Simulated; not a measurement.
# I(V) of Fe(110) / 5.5 Å vacuum / Fe(110)

How does Fe(110) / 5.5 Å vacuum / Fe(110) conduct as the bias rises, and where does the voltage fall?

Main program and level: unnamed code; plane-wave DFT, PBE, PAW files, collinear spin; density and current solved under bias between two reservoirs (Landauer), atoms on ideal sites; PAW set soft_1.

## 1. The starting structure

The cell holds 24 atoms: 24 Fe. Its edges and angles: a = 2.482 Å, b = 2.482 Å, c = 64.092 Å, α = 90.0°, β = 90.0°, γ = 109.5°. It derives from Fe. Regions: left lead, 12 atoms (12 Fe); right lead, 12 atoms (12 Fe). Vacuum lies along c.

## 2. Parallel moments

The density is solved on a 8×8 mesh with one point along the slab's normal, since vacuum closes the cell; the transmission takes a finer 22×22 mesh, because tunnelling weighs small parts of the zone. The current is taken at 300 K, and the energy step of 0.036 eV resolves that Fermi function; the density is filled with the wider smearing of 0.1 eV, which the coarser mesh needs. The outer part of each lead acts as a reservoir.

input.yaml reads:

```yaml
crystal:
  lattice:
    - [1.43325, -2.0269215883, 0.0]
    - [1.43325, 2.0269215883, 0.0]
    - [0.0, 0.0, 64.092274942]
  atoms:
    - { symbol: Fe, position: [0.0, 0.0, 0.1092175306], spin: 3.0 }
    - { symbol: Fe, position: [0.5, 0.5, 0.1408425835], spin: 3.0 }
    - { symbol: Fe, position: [0.0, 0.0, 0.1724676365], spin: 3.0 }
    - { symbol: Fe, position: [0.5, 0.5, 0.2040926894], spin: 3.0 }
    - { symbol: Fe, position: [0.0, 0.0, 0.2357177424], spin: 3.0 }
    - { symbol: Fe, position: [0.5, 0.5, 0.2673427953], spin: 3.0 }
    - { symbol: Fe, position: [0.0, 0.0, 0.2989678483], spin: 3.0 }
    - { symbol: Fe, position: [0.5, 0.5, 0.3305929012], spin: 3.0 }
    - { symbol: Fe, position: [0.0, 0.0, 0.3622179541], spin: 3.0 }
    - { symbol: Fe, position: [0.5, 0.5, 0.3938430071], spin: 3.0 }
    - { symbol: Fe, position: [0.0, 0.0, 0.42546806], spin: 3.0 }
    - { symbol: Fe, position: [0.5, 0.5, 0.457093113], spin: 3.0 }
    - { symbol: Fe, position: [0.5, 0.5, 0.542906887], spin: 3.0 }
    - { symbol: Fe, position: [0.0, 0.0, 0.57453194], spin: 3.0 }
    - { symbol: Fe, position: [0.5, 0.5, 0.6061569929], spin: 3.0 }
    - { symbol: Fe, position: [0.0, 0.0, 0.6377820459], spin: 3.0 }
    - { symbol: Fe, position: [0.5, 0.5, 0.6694070988], spin: 3.0 }
    - { symbol: Fe, position: [0.0, 0.0, 0.7010321517], spin: 3.0 }
    - { symbol: Fe, position: [0.5, 0.5, 0.7326572047], spin: 3.0 }
    - { symbol: Fe, position: [0.0, 0.0, 0.7642822576], spin: 3.0 }
    - { symbol: Fe, position: [0.5, 0.5, 0.7959073106], spin: 3.0 }
    - { symbol: Fe, position: [0.0, 0.0, 0.8275323635], spin: 3.0 }
    - { symbol: Fe, position: [0.5, 0.5, 0.8591574165], spin: 3.0 }
    - { symbol: Fe, position: [0.0, 0.0, 0.8907824694], spin: 3.0 }
magnetization:
  spin_polarized: true
kpoints:
  mp_grid: { grid: [8, 8, 1] }
hamiltonian:
  xc: pbe
  pseudopotentials: { kind: paw, paw: { folder: soft_1 } }
scf:
  occupations: { method: fermi_dirac, width: 0.1 }
  max_iter: 80
output:
  current_voltage:
    leads: [[5, 7], [17, 19]]
    bias: [0.2, 0.5, 1.0]
    kmesh: [22, 22]
    de: 0.036
    electrode_ends: [11, 12]
  write_potential: true
  write_density: true
  volumetric_format: npy
```

Started as:

```sh
$ dft run input.yaml --threads 4 --pin off --max-ram 15360MiB --backend cpu --events-out ev --progress --plain --runs-dir out
```

Numbers of over 12 decimals in the logs are rounded to 6 here.

The program printed:

```text
Engine: dft, x86_64-unknown-linux-gnu
Pseudopotentials: kind: paw
Pseudopotential: Fe, paw, valence charge 16, recommended cutoff 420 eV (normal), soft_1/Fe.paw
Functional definition: PBE
  parameter kappa = 0.804
  parameter beta = 0.066725
  exchange = pbe_x(kappa = kappa, mu = beta*pi^2/3)
  correlation = pbe_c(beta = beta)
Crystal: 24 atoms, lattice volume = 372.387 Å³
Basis set: ecut = 420 eV, 7225 PW (Γ)
Bands: 274, of which v1, the nominal top of the filled ones, is band 192 counted from 1 (191 counted from 0)
Symmetry: 8 space group operations
Space group: Cmmm (ITA 65), of the structure as read, at distance tolerance 7.2e-5 Å
Magnetic group: BNS 65.481 (UNI 579), of the structure as read, at distance tolerance 7.2e-5 Å
k-points: 21 of 64
Non-local potential: Fe, projectors of the file, l = 0: 3, l = 1: 2, l = 2: 3, l = 3: 1
PAW form: soft (Blöchl's): semilocal exchange-correlation on the pseudo side does not see the compensation charge
PAW one-centre angular grid: Fe, 590 points (default); XC on 64 Gauss nodes
Initial density: superposition of atomic densities (neutral atoms: chi_scale 0, normalization atom)
Starting moments: Σ|m| = 72 μB on 24 of 24 sites
Initial wavefunctions: pseudopotential atomic-orbital guess
Functional: x = pbe(κ = 0.804, μ = 0.219515), c = pbe(β = 0.066725)
SCF iter   1: F=—  HF=-107526.635035 eV  |F-HF|=—  |Δ(HF+E_count)|=         —  Δρ=7.74e-2 (↑7.74e-2 ↓4.51e-2)  dr2=8.08e1  dr2_m=6.92e0  M=56.918 μB ∫|m|=57.788 μB  β_m=0.30  ethr=3.10e-3  ⟨swp⟩=6.6  Hψ=45230  notcnv=0  defer=836
Mixer restart at iter 1: flushing history
preconditioner: auto → LDOS  [metal: Δε(μ)=0.005 eV  Ē_g=7.831 eV  σ=0.100 eV  W_gap=0.01  n_scr=98 (ndim 8)  ℏωp=26.7 eV  f_vac=0.212  D(μ)=29.08/eV (n_scr^D=374)]
spin=Collinear: LDOS preconditioning applied to the charge; magnetization (m = ρ↑ − ρ↓) channel mixes plain (no charge-response kernel on spin).
SCF iter   2: F=—  HF=-107514.824172 eV  |F-HF|=—  |Δ(HF+E_count)|=    1.18e1  Δρ=2.23e-2 (↑1.47e-2 ↓2.23e-2)  dr2=1.10e1  dr2_m=8.68e-1  M=59.860 μB ∫|m|=61.305 μB  β_m=0.31  ethr=3.10e-3  ⟨swp⟩=3.1  Hψ=21177  notcnv=0  defer=1507
SCF iter   3: F=—  HF=-107521.094390 eV  |F-HF|=—  |Δ(HF+E_count)|=    6.27e0  Δρ=1.59e-2 (↑1.17e-2 ↓1.59e-2)  dr2=6.91e-1  dr2_m=5.83e-1  M=58.196 μB ∫|m|=59.948 μB  β_m=0.40  ethr=2.86e-3  ⟨swp⟩=2.5  Hψ=14310  notcnv=0  defer=1519
SCF iter   4: F=—  HF=-107525.966702 eV  |F-HF|=—  |Δ(HF+E_count)|=    4.87e0  Δρ=9.39e-3 (↑7.32e-3 ↓9.39e-3)  dr2=5.96e-1  dr2_m=2.08e-1  M=57.067 μB ∫|m|=59.364 μB  β_m=0.70  ethr=1.80e-4  ⟨swp⟩=3.4  Hψ=23947  notcnv=0  defer=1526
SCF iter   5: F=—  HF=-107528.017552 eV  |F-HF|=—  |Δ(HF+E_count)|=    2.05e0  Δρ=4.94e-3 (↑4.94e-3 ↓4.21e-3)  dr2=2.04e-1  dr2_m=1.44e-2  M=56.818 μB ∫|m|=59.573 μB  β_m=0.63  ethr=1.55e-4  ⟨swp⟩=2.1  Hψ=16922  notcnv=0  defer=1532
SCF iter   6: F=—  HF=-107528.202716 eV  |F-HF|=—  |Δ(HF+E_count)|=   1.85e-1  Δρ=1.56e-3 (↑1.54e-3 ↓1.56e-3)  dr2=1.22e-1  dr2_m=6.83e-4  M=56.481 μB ∫|m|=59.371 μB  β_m=0.64  ethr=5.32e-5  ⟨swp⟩=2.0  Hψ=18773  notcnv=0  defer=1536
SCF iter   7: F=—  HF=-107528.197374 eV  |F-HF|=—  |Δ(HF+E_count)|=   5.34e-3  Δρ=1.28e-3 (↑1.28e-3 ↓4.51e-4)  dr2=3.20e-2  dr2_m=1.56e-3  M=56.207 μB ∫|m|=59.142 μB  β_m=0.65  ethr=3.18e-5  ⟨swp⟩=2.1  Hψ=16014  notcnv=0  defer=1540
SCF iter   8: F=—  HF=-107528.200380 eV  |F-HF|=—  |Δ(HF+E_count)|=   3.01e-3  Δρ=9.95e-4 (↑9.95e-4 ↓2.83e-4)  dr2=3.58e-3  dr2_m=7.51e-4  M=56.176 μB ∫|m|=59.094 μB  β_m=0.55  ethr=8.34e-6  ⟨swp⟩=2.2  Hψ=14490  notcnv=0  defer=1540
SCF iter   9: F=—  HF=-107528.201099 eV  |F-HF|=—  |Δ(HF+E_count)|=   7.18e-4  Δρ=1.79e-4 (↑1.64e-4 ↓1.79e-4)  dr2=1.91e-4  dr2_m=7.12e-5  M=56.217 μB ∫|m|=59.124 μB  β_m=0.53  ethr=9.33e-7  ⟨swp⟩=2.9  Hψ=19715  notcnv=0  defer=1540
SCF iter  10: F=—  HF=-107528.201144 eV  |F-HF|=—  |Δ(HF+E_count)|=   4.51e-5  Δρ=1.32e-4 (↑1.32e-4 ↓6.96e-5)  dr2=5.56e-5  dr2_m=3.05e-5  M=56.206 μB ∫|m|=59.109 μB  β_m=0.66  ethr=4.96e-8  ⟨swp⟩=2.6  Hψ=16922  notcnv=0  defer=1540
SCF iter  11: F=—  HF=-107528.201237 eV  |F-HF|=—  |Δ(HF+E_count)|=   9.32e-5  Δρ=7.80e-5 (↑7.80e-5 ↓2.03e-5)  dr2=2.64e-5  dr2_m=4.36e-6  M=56.202 μB ∫|m|=59.102 μB  β_m=0.57  ethr=1.45e-8  ⟨swp⟩=2.1  Hψ=15930  notcnv=0  defer=1540
SCF iter  12: F=—  HF=-107528.201244 eV  |F-HF|=—  |Δ(HF+E_count)|=   7.39e-6  Δρ=2.45e-5 (↑2.45e-5 ↓1.02e-5)  dr2=2.54e-6  dr2_m=6.02e-7  M=56.206 μB ∫|m|=59.104 μB  β_m=0.56  ethr=6.86e-9  ⟨swp⟩=2.7  Hψ=19813  notcnv=0  defer=1540
SCF iter  13: F=—  HF=-107528.201245 eV  |F-HF|=—  |Δ(HF+E_count)|=   3.48e-7  Δρ=8.43e-6 (↑8.43e-6 ↓6.61e-6)  dr2=5.94e-7  dr2_m=8.81e-8  M=56.206 μB ∫|m|=59.104 μB  β_m=0.53  ethr=6.62e-10  ⟨swp⟩=2.7  Hψ=19405  notcnv=0  defer=1540
SCF iter  14: F=—  HF=-107528.201245 eV  |F-HF|=—  |Δ(HF+E_count)|=   4.73e-8  Δρ=5.34e-6 (↑5.34e-6 ↓3.35e-6)  dr2=1.88e-7  dr2_m=5.17e-8  M=56.205 μB ∫|m|=59.103 μB  β_m=0.63  ethr=1.55e-10  ⟨swp⟩=2.6  Hψ=19157  notcnv=0  defer=1540
SCF iter  15: F=—  HF=-107528.201245 eV  |F-HF|=—  |Δ(HF+E_count)|=   3.18e-8  Δρ=2.16e-6 (↑2.16e-6 ↓2.13e-6)  dr2=1.54e-7  dr2_m=4.97e-9  M=56.205 μB ∫|m|=59.103 μB  β_m=0.67  ethr=4.91e-11  ⟨swp⟩=2.3  Hψ=17297  notcnv=0  defer=1540
SCF iter  16: F=—  HF=-107528.201245 eV  |F-HF|=—  |Δ(HF+E_count)|=   9.72e-9  Δρ=2.13e-6 (↑2.13e-6 ↓1.53e-6)  dr2=1.07e-7  dr2_m=1.01e-9  M=56.205 μB ∫|m|=59.103 μB  β_m=0.55  ethr=4.02e-11  ⟨swp⟩=2.2  Hψ=15700  notcnv=0  defer=1540
SCF iter  17: F=-107528.201245 eV  HF=-107528.201245 eV  |F-HF|=3.89e-8  |Δ(HF+E_count)|=   4.99e-9  Δρ=7.61e-7 (↑7.61e-7 ↓5.18e-7)  dr2=3.94e-8  dr2_m=1.83e-10  M=56.205 μB ∫|m|=59.103 μB  ethr=2.60e-11  ⟨swp⟩=13.1  Hψ=52227  notcnv=0
SCF 1 converged in 17 iterations: F = -107528.201245 eV  dr2 = 3.94e-8
  greatest PAW one-centre occupation: 1.001 electrons in one spin orbital (limit 2), on the Fe atom at site 12 (counted from 0), in its partial waves of l = 1
bias +0 V, iteration  1: dr2 1.90e-1 eV, mean Fermi level 12.3291 eV
bias +0 V, iteration  2: dr2 9.51e-2 eV, mean Fermi level 12.3318 eV
bias +0 V, iteration  3: dr2 2.71e-3 eV, mean Fermi level 12.3274 eV
bias +0 V, iteration  4: dr2 9.82e-4 eV, mean Fermi level 12.3318 eV
bias +0 V, iteration  5: dr2 2.02e-4 eV, mean Fermi level 12.3312 eV
bias +0 V, iteration  6: dr2 1.33e-4 eV, mean Fermi level 12.3323 eV
bias +0 V, iteration  7: dr2 2.16e-5 eV, mean Fermi level 12.3315 eV
bias +0 V, iteration  8: dr2 9.79e-6 eV, mean Fermi level 12.3321 eV
bias +0 V, iteration  9: dr2 8.84e-6 eV, mean Fermi level 12.3320 eV
bias +0 V, iteration 10: dr2 4.16e-6 eV, mean Fermi level 12.3320 eV
bias +0 V, iteration 11: dr2 2.65e-6 eV, mean Fermi level 12.3320 eV
bias +0 V, iteration 12: dr2 1.40e-7 eV, mean Fermi level 12.3320 eV
bias +0 V, iteration 13: dr2 1.06e-7 eV, mean Fermi level 12.3320 eV
bias +0 V, iteration 14: dr2 8.90e-8 eV, mean Fermi level 12.3320 eV
bias +0.2 V, iteration  1: dr2 1.90e2 eV, mean Fermi level 12.3380 eV
bias +0.2 V, iteration  2: dr2 2.78e1 eV, mean Fermi level 12.3315 eV
bias +0.2 V, iteration  3: dr2 7.12e-1 eV, mean Fermi level 12.3365 eV
bias +0.2 V, iteration  4: dr2 1.23e-1 eV, mean Fermi level 12.3220 eV
bias +0.2 V, iteration  5: dr2 1.42e-1 eV, mean Fermi level 12.3334 eV
bias +0.2 V, iteration  6: dr2 5.24e-2 eV, mean Fermi level 12.3317 eV
bias +0.2 V, iteration  7: dr2 3.10e-2 eV, mean Fermi level 12.3327 eV
bias +0.2 V, iteration  8: dr2 2.09e-3 eV, mean Fermi level 12.3321 eV
bias +0.2 V, iteration  9: dr2 4.67e-3 eV, mean Fermi level 12.3331 eV
bias +0.2 V, iteration 10: dr2 1.42e-4 eV, mean Fermi level 12.3328 eV
bias +0.2 V, iteration 11: dr2 3.90e-4 eV, mean Fermi level 12.3328 eV
bias +0.2 V, iteration 12: dr2 3.53e-5 eV, mean Fermi level 12.3328 eV
bias +0.2 V, iteration 13: dr2 1.66e-5 eV, mean Fermi level 12.3329 eV
bias +0.2 V, iteration 14: dr2 4.79e-6 eV, mean Fermi level 12.3328 eV
bias +0.2 V, iteration 15: dr2 4.99e-6 eV, mean Fermi level 12.3328 eV
bias +0.2 V, iteration 16: dr2 1.47e-7 eV, mean Fermi level 12.3328 eV
bias +0.2 V, iteration 17: dr2 1.45e-7 eV, mean Fermi level 12.3329 eV
bias +0.2 V, iteration 18: dr2 3.18e-7 eV, mean Fermi level 12.3328 eV
bias +0.2 V, iteration 19: dr2 1.43e-7 eV, mean Fermi level 12.3328 eV
bias +0.2 V, iteration 20: dr2 2.61e-8 eV, mean Fermi level 12.3328 eV
bias +0.5 V, iteration  1: dr2 5.28e1 eV, mean Fermi level 12.3357 eV
bias +0.5 V, iteration  2: dr2 1.88e1 eV, mean Fermi level 12.3314 eV
bias +0.5 V, iteration  3: dr2 9.92e-1 eV, mean Fermi level 12.3362 eV
bias +0.5 V, iteration  4: dr2 7.68e-3 eV, mean Fermi level 12.3266 eV
bias +0.5 V, iteration  5: dr2 3.52e-3 eV, mean Fermi level 12.3355 eV
bias +0.5 V, iteration  6: dr2 8.89e-4 eV, mean Fermi level 12.3334 eV
bias +0.5 V, iteration  7: dr2 9.87e-4 eV, mean Fermi level 12.3338 eV
bias +0.5 V, iteration  8: dr2 1.37e-4 eV, mean Fermi level 12.3340 eV
bias +0.5 V, iteration  9: dr2 1.14e-4 eV, mean Fermi level 12.3336 eV
bias +0.5 V, iteration 10: dr2 6.29e-5 eV, mean Fermi level 12.3336 eV
bias +0.5 V, iteration 11: dr2 1.42e-5 eV, mean Fermi level 12.3335 eV
bias +0.5 V, iteration 12: dr2 6.59e-7 eV, mean Fermi level 12.3336 eV
bias +0.5 V, iteration 13: dr2 4.92e-7 eV, mean Fermi level 12.3336 eV
bias +0.5 V, iteration 14: dr2 1.31e-6 eV, mean Fermi level 12.3336 eV
bias +0.5 V, iteration 15: dr2 5.98e-8 eV, mean Fermi level 12.3336 eV
bias +1 V, iteration  1: dr2 6.61e-2 eV, mean Fermi level 12.3359 eV
bias +1 V, iteration  2: dr2 4.60e-2 eV, mean Fermi level 12.3369 eV
bias +1 V, iteration  3: dr2 1.77e-2 eV, mean Fermi level 12.3360 eV
bias +1 V, iteration  4: dr2 2.67e-3 eV, mean Fermi level 12.3377 eV
bias +1 V, iteration  5: dr2 4.22e-3 eV, mean Fermi level 12.3371 eV
bias +1 V, iteration  6: dr2 7.48e-3 eV, mean Fermi level 12.3368 eV
bias +1 V, iteration  7: dr2 9.67e-4 eV, mean Fermi level 12.3370 eV
bias +1 V, iteration  8: dr2 3.13e-4 eV, mean Fermi level 12.3373 eV
bias +1 V, iteration  9: dr2 2.37e-4 eV, mean Fermi level 12.3373 eV
bias +1 V, iteration 10: dr2 2.07e-5 eV, mean Fermi level 12.3372 eV
bias +1 V, iteration 11: dr2 2.82e-5 eV, mean Fermi level 12.3372 eV
bias +1 V, iteration 12: dr2 4.48e-6 eV, mean Fermi level 12.3373 eV
bias +1 V, iteration 13: dr2 6.30e-7 eV, mean Fermi level 12.3373 eV
bias +1 V, iteration 14: dr2 2.37e-7 eV, mean Fermi level 12.3373 eV
bias +1 V, iteration 15: dr2 1.99e-8 eV, mean Fermi level 12.3373 eV
transmission: 932 of 9310 steps passed
transmission: 1867 of 9310 steps passed
[...]
transmission: 9310 of 9310 steps passed
WARN: The output density's exchange-correlation potential varies sharply where the density is thin. Do not read a vacuum level from v_tot or v_xc, or from such a field of the output density. On a cell that repeats whose density bears no net charge and no dipole along the vacuum's axis use v_es (v_loc + v_h of the components); under efield.dipole_correction with no amplitude use v_es + v_field, which holds any externa [...]
SCF converged after 17 iterations
Magnetization: 56.2053 μB (220.1027 up, 163.8973 down)
Absolute magnetization: 59.1060 μB (∫|ρ↑−ρ↓|, with the PAW one-centre terms)
Spin contamination: 1.0384 ħ² per cell (⟨S²⟩ above its minimum at these occupations)
Per-site moments (μB) at R_I (Å): [(2.649964, 1.024015), (2.416292, 1.024015), (2.316267, 1.024015), (2.295325, 1.024015), (2.297727, 1.024015), (2.304146, 1.024015), (2.303866, 1.024015), (2.297642, 1.024015), (2.295028, 1.024015), (2.316037, 1.024015), (2.416951, 1.024015), (2.655891, 1.024016), (2.655891, 1.024016), (2.416951, 1.024015), (2.316037, 1.024015), (2.295028, 1.024015), (2.297642, 1.024015), (2.303866, 1.024015), (2.304146, 1.024015), (2.297727, 1.024015), (2.295325, 1.024015), (2.316267, 1.024015), (2.416292, 1.024015), (2.649964, 1.024015)]
Free energy (F): -107528.201245 eV
Harris-Foulkes:  -107528.201245 eV  (|F-HF|=3.89e-8)
Internal energy: -107527.307634 eV  (E = F + TS)
E sigma→0 (E₀):  -107527.754439 eV
Entropy (-TS):   -0.893611 eV (-37.234 meV/atom)
Fermi energy:    12.325445 eV
--- Per-component energies (eV) ---
  E_band       = -7427.879616
  E_kinetic    = 7904.763711
  E_local      = -737322.544935  (includes V_loc(G=0)·N_el)
  E_nonlocal   = 6961.826002
  E_hartree    = 363118.212669
  E_xc         = -2641.919790
  E_vxc        = -3392.641346  (∫ρ·V_xc dr)
  E_paw        = -33173.379663  (= ΣΔE_a)
  E_vpaw       = -7815.859386  (= ΣTr[D̂ρ^β])
  E_aug_tail   = -0.025559  (compensation charges beyond the density's cutoff)
  E_ewald      = 287625.759930
  E_smearing   = -0.893611  (= −TS)
  E_closure    = -0.000000  (closes the sum)
  Σ components = -107528.201245   (vs F -107528.201245, Δ=0.00e0)
--- Band table (eV; the first three rows and the last of 42) ---
  k-point 0 ↑: bands = [... 188 lower, 11.1757, 11.1757, 11.1862, 11.1863, 11.1936, 11.1936, 11.2041, 11.2056, ... 78 higher]
  k-point 1 ↑: bands = [... 188 lower, 11.0533, 11.0546, 11.1047, 11.1060, 11.1134, 11.1167, 11.1248, 11.1260, ... 78 higher]
  k-point 2 ↑: bands = [... 188 lower, 11.1124, 11.1150, 11.1539, 11.1553, 11.1674, 11.1726, 11.1881, 11.1898, ... 78 higher]
  k-point 20 ↓: bands = [... 188 lower, 14.4852, 14.4874, 14.5976, 14.5976, 14.6264, 14.6271, 14.6808, 14.6808, ... 78 higher]
--- Current–voltage curve ---
  leads      : [5, 7] from 7.00 to 29.30 and [17, 19] from 34.80 to 57.09 Å, reservoirs outside 21.19 and 42.90
  electrodes : end at 29.30 and 34.80 Å
  density    : 290 bands, filled at a thermal energy of 1.000e-1 eV; current at 300 K
  bias (V)   current (A)   every other point   every other energy   edges, levels   drop (V)   electrons moved   misfit (meV)   iterations
        +0      0.0000e0            0.0000e0             0.0000e0        0.0000e0     +0.000            0.00e0           43.0   14
      +0.2     4.8832e-7           4.6688e-7            4.8896e-7       4.1743e-9     +0.193           1.09e-3           51.1   20
      +0.5     1.1318e-6           1.0714e-6            1.1336e-6       2.7105e-8     +0.483           4.17e-3           51.5   15
        +1     2.0944e-6           2.0269e-6            2.1053e-6       8.0843e-8     +0.975           9.50e-3           63.7   15
  At 0 V the conductance is 2.9411e-6 S, 5.0620e13 S/m².
```

Elapsed: 1.6 h, on 4 threads of Intel Xeon Platinum 8259CL at 2.50GHz (Skylake/Cascade Lake), shared host; peak memory 5.7 GiB.

Reading the cycles: dr2 is the Hartree energy of the density residual (eV), the measure of convergence; HF is the Harris–Foulkes estimate of the energy, which meets the free energy F at convergence.

Numbers from this step:

```
free energy                               : -107528.2012 eV
energy at zero smearing                   : -107527.7544 eV
Fermi energy                              : 12.33 eV
magnetization                             : 56.21 μB
absolute magnetization                    : 59.11 μB
conductance at 0 V                        : 5.06e13 S/m²
conductance at 0 V per cell               : 0.03796 G₀
current at 0.2 V                          : 4.88e-7 A
voltage drop at 0.2 V                     : 0.1926 V
current at 0.5 V                          : 1.13e-6 A
voltage drop at 0.5 V                     : 0.4833 V
current at 1 V                            : 2.09e-6 A
voltage drop at 1 V                       : 0.9754 V
cell area                                 : 5.810 Å²
I/V at the lowest positive bias, per cell : 0.03151 G₀
```

Cell area 5.810 Å². Table of current through one cell by bias:

| bias (V) | I (μA) | current ampere up (μA) | current_ampere down (μA) |
| --- | --- | --- | --- |
| 0.000 | 0 | 0 | 0 |
| 0.200 | 0.488 | 0.278 | 0.210 |
| 0.500 | 1.13 | 0.666 | 0.466 |
| 1.000 | 2.09 | 1.26 | 0.839 |

Curves for up to five of the biases; the window between the two Fermi levels is ±V/2. Table of transmission per spin, zone mean, spin up by energy, zero at the mean Fermi level; read off at these points:

| energy (eV) | 0 V | 0.2 V | 0.5 V | 1 V |
| --- | --- | --- | --- | --- |
| -0.792 | - | - | - | 0.0209 |
| -0.684 | - | - | - | 0.0203 |
| -0.576 | - | - | - | 0.0175 |
| -0.468 | - | - | 0.0229 | 0.0196 |
| -0.324 | - | 0.0274 | 0.0286 | 0.0246 |
| -0.216 | 0.0310 | 0.0313 | 0.0300 | 0.0318 |
| -0.180 | 0.0342 | 0.0327 | 0.0303 | 0.0284 |
| -0.108 | 0.0346 | 0.0341 | 0.0318 | 0.0307 |
| 0.000 | 0.0366 | 0.0361 | 0.0343 | 0.0315 |
| 0.108 | 0.0374 | 0.0377 | 0.0363 | 0.0353 |
| 0.216 | 0.0390 | 0.0392 | 0.0379 | 0.0386 |
| 0.324 | - | 0.0402 | 0.0400 | 0.0405 |
| 0.468 | - | - | 0.0442 | 0.0433 |
| 0.576 | - | - | - | 0.0398 |
| 0.684 | - | - | - | 0.0433 |
| 0.792 | - | - | - | 0.0466 |

Curves for up to five of the biases; the window between the two Fermi levels is ±V/2. Table of transmission per spin, zone mean, spin down by energy, zero at the mean Fermi level; read off at these points:

| energy (eV) | 0 V | 0.2 V | 0.5 V | 1 V |
| --- | --- | --- | --- | --- |
| -0.792 | - | - | - | 0.00157 |
| -0.684 | - | - | - | 0.00155 |
| -0.576 | - | - | - | 0.00157 |
| -0.468 | - | - | 0.0131 | 0.00514 |
| -0.324 | - | 0.0368 | 0.0293 | 0.0179 |
| -0.216 | 0.0409 | 0.0346 | 0.0321 | 0.0196 |
| -0.180 | 0.0496 | 0.0373 | 0.0365 | 0.0301 |
| -0.108 | 0.0454 | 0.0231 | 0.0411 | 0.0361 |
| 0.000 | 0.0368 | 0.0204 | 0.0234 | 0.0480 |
| 0.108 | 0.0496 | 0.0248 | 0.00766 | 0.0328 |
| 0.216 | 0.0617 | 0.0378 | 0.0104 | 0.0141 |
| 0.324 | - | 0.0514 | 0.0167 | 0.00753 |
| 0.468 | - | - | 0.0423 | 0.0105 |
| 0.576 | - | - | - | 0.0231 |
| 0.684 | - | - | - | 0.0375 |
| 0.792 | - | - | - | 0.0264 |

The open channels of the leads at 0 V, zone mean by energy, zero at the Fermi level:

| energy (eV) | channels left up | channels_left down | channels right up | channels_right down |
| --- | --- | --- | --- | --- |
| -0.288 | 1.43 | 0.829 | 1.43 | 0.829 |
| -0.252 | 1.47 | 0.702 | 1.47 | 0.702 |
| -0.216 | 1.5 | 0.715 | 1.5 | 0.715 |
| -0.180 | 1.48 | 0.686 | 1.48 | 0.686 |
| -0.144 | 1.42 | 0.620 | 1.42 | 0.620 |
| -0.108 | 1.39 | 0.649 | 1.39 | 0.649 |
| -0.072 | 1.38 | 0.616 | 1.38 | 0.616 |
| -0.036 | 1.36 | 0.595 | 1.36 | 0.595 |
| 0.000 | 1.30 | 0.550 | 1.30 | 0.550 |
| 0.036 | 1.26 | 0.492 | 1.26 | 0.492 |
| 0.072 | 1.10 | 0.517 | 1.10 | 0.517 |
| 0.108 | 0.981 | 0.459 | 0.981 | 0.459 |
| 0.144 | 0.915 | 0.504 | 0.915 | 0.504 |
| 0.180 | 0.835 | 0.525 | 0.835 | 0.525 |
| 0.216 | 0.775 | 0.525 | 0.775 | 0.525 |
| 0.252 | 0.709 | 0.521 | 0.709 | 0.521 |
| 0.288 | 0.688 | 0.521 | 0.688 | 0.521 |

(Part 1 of 2 ends here.)

[Logs are printed without paths, hosts, clocks, repeated set-up lines and the standing remarks that a program may print on its own settings, such as how far it seeks lower states.]

[Hosts, paths, dates, database ids (printed as entryN), source tags and the programs' standing remarks are cut or masked in the printed files.]
